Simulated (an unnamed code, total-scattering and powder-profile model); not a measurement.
# What does this PDF say?

The sample is crystalline CrSeS. G(r) = 4πr[ρ(r) − ρ₀] is calculated in real space: each pair gives a Gaussian of variance (Ui + Uj)(1 − δ₂/r² + Qbroad²r²) and weight bi bj/⟨b⟩², damped by exp(−(Qdamp r)²/2) and cut at Qmax. Settings: neutron weights, Uiso Se 0.0032, Cr 0.0046, S 0.0042 Å², Qmax 35 Å⁻¹, Qdamp 0.02 Å⁻¹, Qbroad 0.02 Å⁻¹, δ₂ 1 Å², r up to 12.0 Å.

```text
 1.00  -0.62   1.20  -0.75   1.40  -0.87   1.60  -0.99
 1.80  -1.10   2.00  -1.22   2.20  -0.33   2.40   4.31
 2.60  -1.20   2.80  -1.75   3.00   2.28   3.20   5.93
 3.40  -2.02   3.60  -2.23   3.80  -1.16   4.00   0.49
 4.20  -1.90   4.40   1.89   4.60  -1.46   4.80  -2.62
 5.00   2.46   5.20  -2.01   5.40   4.02   5.60  -1.53
 5.80  -3.52   6.00  -2.88   6.20   5.14   6.40   2.89
 6.60  -1.30   6.80  -0.78   7.00  -1.98   7.20  -3.91
 7.40   2.76   7.60  -2.35   7.80  -0.39   8.00   2.64
 8.20   2.65   8.40   1.04   8.60   3.31   8.80   1.19
 9.00  -2.42   9.20  -2.62   9.40  -1.39   9.60   1.07
 9.80   1.64  10.00   2.35  10.20   1.05  10.40  -3.41
10.60  -0.14  10.80   1.52  11.00  -0.91  11.20   1.62
11.40  -1.40  11.60  -1.34  11.80  -0.22  12.00   1.78
```
(pairs of r in Å and G in Å⁻²)

Q: Which pairs make the first peaks, at what distances and how many?

| maximum (Å) | G (Å⁻²) | heaviest pairs near it |
| --- | --- | --- |
| 2.40 | 4.3 | Se–Cr 2.423 Å, 3 per Se on average; Cr–S 2.300 Å, 3 per Cr on average |
| 3.12 | 10.4 | Se–Se 3.127 Å, 6 per Se on average; Cr–Cr 3.127 Å, 6 per Cr on average |
| 3.94 | 1.3 | Se–Cr 3.956 Å, 3 per Se on average; Cr–S 3.882 Å, 3 per Cr on average |

Weights bi bj/⟨b⟩² an atom pair: Se–Se 2.74, Se–Cr 1.25, Se–S 0.98, Cr–Cr 0.57, Cr–S 0.45, S–S 0.35.

Further pairs under 3.3 Å, not among the heaviest above: Se–S 3.041 Å, 1 per Se; S–S 3.127 Å, 6 per S.

Below the shortest distance G follows −4πρ₀r with ρ₀ = 0.0493 Å⁻³, a slope of -0.620 Å⁻³. The cut at Qmax adds ripples of period 2π/Qmax = 0.18 Å.

The structure:

Space group R3m (no. 160), a = 3.1272 Å, c = 21.5445 Å.

| site | atom | x | y | z |
| --- | --- | --- | --- | --- |
| 3a | Se | 0 | 0 | 0.2621 |
| 3a | Cr | 0 | 0 | 0.0037 |
| 3a | S | 1/3 | 2/3 | 0.0698 |

A made-up structure: cell and coordinates come from a PBE relaxation of a made-up starting structure.

Run time: 2.1 min on 4 threads of Arm Neoverse V1, shared host (unnamed code, cell relaxation, PBE, spin-polarised, CrSeS, 3 atoms, k-mesh 9×9×9, cutoff 420 eV).

[Logs are printed without paths, hosts, clocks, repeated set-up lines and the standing remarks that a program may print on its own settings, such as how far it seeks lower states.]

[A formula made up here can match a known compound.]
